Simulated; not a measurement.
# Band line-up and gap of a 1T-HfS₂/1T-SnS₂ bilayer from Anderson's rule

When two semiconducting sheets are stacked, the order of their band edges decides whether an excited electron and its hole settle in the same sheet or in different ones. Photodetectors and tunnelling devices depend on that order. Anderson's rule predicts it from the separate sheets. Here it is applied to 1T-SnS₂ lying on 1T-HfS₂ in the stacking labelled AC.

## From free sheets to a stack

Let $a$ be the lower sheet and $b$ the upper one. Far apart and neutral, they share the vacuum level of the space between them. If $W$ is that level measured from a sheet's own Fermi level, on the face turned towards the other sheet, the ionisation energy and electron affinity are

$$I = W - E_v,\qquad \chi = W - E_c .$$

The Fermi level of a gapped sheet can be placed anywhere in the gap, but it cancels in both differences.

Anderson's approximation is that these energies survive contact: the sheets exchange no charge, do not mix their states and keep their shapes. With the shared vacuum level as zero, the valence edges lie at $-I_a$ and $-I_b$, and the conduction edges at $-\chi_a$ and $-\chi_b$. The edges of the upper sheet, measured from those of the lower, are therefore

$$\Delta E_v = I_a - I_b,\qquad \Delta E_c = \chi_a - \chi_b .$$

The gap runs from the highest valence edge to the lowest conduction edge:

$$E_g^{A} = \min(I_a,I_b)-\max(\chi_a,\chi_b).$$

For two identical sheets this returns the gap of one sheet, as it must.

The first correction drops the assumption of unchanged charge. A dipole layer between the sheets adds a step $\delta$ to the electron's potential energy. Steps add, so with $\Delta$ denoting the vacuum level above less that below,

$$\delta=\Delta_s-\Delta_a-\Delta_b .$$

If the whole step falls between the sheets, every level of the upper sheet moves by $\delta$ relative to the lower.

## The numbers for HfS₂ and SnS₂

| quantity | symbol | value | unit | origin |
| --- | --- | --- | --- | --- |
| vacuum level on the top face of the free 1T-HfS₂ monolayer, above its Fermi level | $W_a$ | 5.745 | eV | computed [1] |
| its valence edge against the Fermi level | $E_{v,a}$ | −0.5915 | eV | computed [1] |
| its conduction edge against the Fermi level | $E_{c,a}$ | 0.6180 | eV | computed [1] |
| vacuum level on the bottom face of the free 1T-SnS₂ monolayer, above its Fermi level | $W_b$ | 5.966 | eV | computed [1] |
| its valence edge against the Fermi level | $E_{v,b}$ | −0.8021 | eV | computed [1] |
| its conduction edge against the Fermi level | $E_{c,b}$ | 0.7696 | eV | computed [1] |
| vacuum level above less vacuum level below, the stack | $\Delta_s$ | −0.09970 | eV | computed [1] |
| vacuum level above less vacuum level below, the free 1T-HfS₂ sheet | $\Delta_a$ | 0 | eV | computed [1] |
| vacuum level above less vacuum level below, the free 1T-SnS₂ sheet | $\Delta_b$ | 0 | eV | computed [1] |
| smallest direct gap of the stack on the band path (the reference below is the smallest gap of any kind) | $E_g^{dir}$ | 1.836 | eV | computed [1] |
| share of the upper sheet in the states just inside the stack's valence edge, from the broadened local density of states | $w_v$ | 0.0034 | – | computed [1] |
| share of the upper sheet in the states just inside the stack's conduction edge, from the broadened local density of states | $w_c$ | 1.0 | – | computed [1] |
| lattice constant of free 1T-HfS₂ | $a_a$ | 3.618 | Å | computed [1] |
| lattice constant of free 1T-SnS₂ | $a_b$ | 3.666 | Å | computed [1] |
| common lattice constant of the stack | $a_s$ | 3.637 | Å | computed [1] |

[1] Computed: unnamed code, plane-wave DFT, PBE-D3(BJ), built-in PAW.

For HfS₂, the lower sheet:

$$I_a = 5.745-(-0.5915)=6.337\ \text{eV}$$

$$\chi_a = 5.745-0.6180=5.127\ \text{eV}$$

For SnS₂, the upper sheet:

$$I_b = 5.966-(-0.8021)=6.768\ \text{eV}$$

$$\chi_b = 5.966-0.7696=5.196\ \text{eV}$$

The offsets follow:

$$\Delta E_v = 6.337-6.768=-0.431\ \text{eV}$$

$$\Delta E_c = 5.127-5.196=-0.0690\ \text{eV}$$

Both edges of SnS₂ lie below those of HfS₂. This is a staggered, or type II, line-up, with holes in HfS₂ and electrons in SnS₂. The gap therefore joins the valence edge of HfS₂ to the conduction edge of SnS₂:

$$E_g^{A}=I_a-\chi_b=6.337-5.196=1.14\ \text{eV}$$

The free sheets have no vacuum step of their own, so the step of the stack is all interface dipole:

$$\delta=-0.09970-0-0=-0.0997\ \text{eV}$$

The negative sign means that electron energies are lowered on the SnS₂ side, as if electrons had shifted towards HfS₂. The conduction edge that bounds the gap belongs to SnS₂ and moves down with it:

$$E_g^{A+\delta}=I_a-\chi_b+\delta=6.337-5.196-0.0997=1.04\ \text{eV}$$

| step | symbol | value | unit |
| --- | --- | --- | --- |
| ionisation energy of 1T-HfS₂ on the facing side | $I_a$ | 6.337 | eV |
| electron affinity of 1T-HfS₂ on the facing side | $\chi_a$ | 5.127 | eV |
| ionisation energy of 1T-SnS₂ on the facing side | $I_b$ | 6.768 | eV |
| electron affinity of 1T-SnS₂ on the facing side | $\chi_b$ | 5.196 | eV |
| valence edge of the upper sheet over that of the lower | $\Delta E_v$ | −0.431 | eV |
| conduction edge of the upper sheet over that of the lower | $\Delta E_c$ | −0.0690 | eV |
| gap of the stack by the rule | $E_g^{A}$ | 1.14 | eV |
| interface dipole step | $\delta$ | −0.0997 | eV |
| gap with the upper sheet's levels moved by δ | $E_g^{A+\delta}$ | 1.04 | eV |

## Against the full calculation

The reference is the smallest gap in the computed bands of the relaxed bilayer, obtained with the same density functional as the inputs.

| quantity | estimate | reference | unit | estimate less reference |
| --- | --- | --- | --- | --- |
| gap of the stack, Anderson's rule; reference: bands of the relaxed bilayer | 1.14 | 1.13 (a) | eV | +0.010 |
| gap of the stack, rule plus dipole step; same reference | 1.04 | 1.13 (a) | eV | −0.090 |

(a) Full calculation, as in [1].

The plain rule agrees with the reference to within the rounding. The dipole mends nothing: including it leaves the gap 0.09 eV too small. Since the dipole is present in the full calculation, the agreement of the plain rule must rest on a cancellation, and something else must widen the gap by nearly as much as the dipole narrows it.

**Mixing between the sheets** is not that something. If a state has a small share $w$ in the other sheet, coupled through $t$ to a level a distance $D$ away, then $w\approx t^2/D^2$ and its energy shift is $t^2/D\approx wD$. The data show $w_v=0.0034$ at the valence edge, so even a $D$ of a few electronvolts gives only about 0.01 eV. At the conduction edge the share of SnS₂ is 1.0 to the figures given, and mixing there would mostly lower the edge, which has the wrong sign.

**The place of the step** can explain part of the miss. Some of $\delta$ may fall inside the sheets, where the edge states feel only a portion of it. The gap then narrows by less than the full step.

**Strain** is a plausible source of the rest. To reach the common lattice constant, HfS₂ stretches by about 0.02 Å and SnS₂ shrinks by about 0.03 Å, both under one per cent. Band edges typically move by a few electronvolts per unit strain, which makes a few hundredths of an electronvolt for each sheet. The full calculation shows that both edges do move so as to widen the gap: against the vacuum level on each sheet's outer side, the valence edge of HfS₂ lies about 0.06 eV lower than in the free sheet, and the conduction edge of SnS₂ about 0.03 eV higher. Free sheets computed at the common lattice constant would separate the part due to strain from that due to the place of the step.

The agreement is also a mild test. The gap of free HfS₂ alone, $I_a-\chi_a=1.210$ eV, would have missed the reference by only 0.08 eV.

## What the line-up means

The edge shares confirm the staggered order within this functional. The gap is also indirect in momentum, from $\Gamma$ in HfS₂ to M in SnS₂, and the smallest direct gap found on the band path is much larger, 1.836 eV. Strong optical absorption should not be expected at the gap itself.

For a real bilayer the conduction order is less secure. Semilocal functionals make gaps too small, and their errors need not be equal for the Hf d states and the Sn s–S p states that form the two conduction edges. A difference of 0.1 eV between those errors could reverse the rule's offset of 0.0690 eV, though the dipole step, which lowers the SnS₂ side, adds to the margin. The valence order has a wider margin.

## Rule of thumb

For two gapped, weakly bound sheets with nearly matching lattices, subtract the larger electron affinity from the smaller ionisation energy, and allow about 0.1 eV for what contact changes. Do not count on the dipole alone to improve the result, because other changes on contact can nearly cancel it, as they do here. An offset smaller than that allowance does not settle the type of line-up. The rule needs edge states that stay in their own sheets; where they spread over both, the bands of the stack itself are required.

Measured cost of this study's runs, whether or not they are used above (PBE-D3(BJ), cutoff 420 eV), on shared hosts:

| run | formula | atoms | k-mesh | hardware | runs | wall time |
| --- | --- | --- | --- | --- | --- | --- |
| SCF, bands and DOS | HfSnS4 | 6 | 18×18×1 | 4 threads of Arm Neoverse V2 | 1 | 28 s |
| relaxation of atoms | HfSnS4 | 6 | 12×12×1 | 4 threads of Arm Neoverse V2 | 2 | 19 to 20 s each |
| SCF, bands and DOS | HfS2 | 3 | 18×18×1 | 2 threads of Intel Xeon Platinum 8488C (Sapphire Rapids) | 1 | 12 s |
| SCF, bands and DOS | SnS2 | 3 | 18×18×1 | 2 threads of AMD EPYC 9R45 (Zen 5) | 1 | 3.8 s |
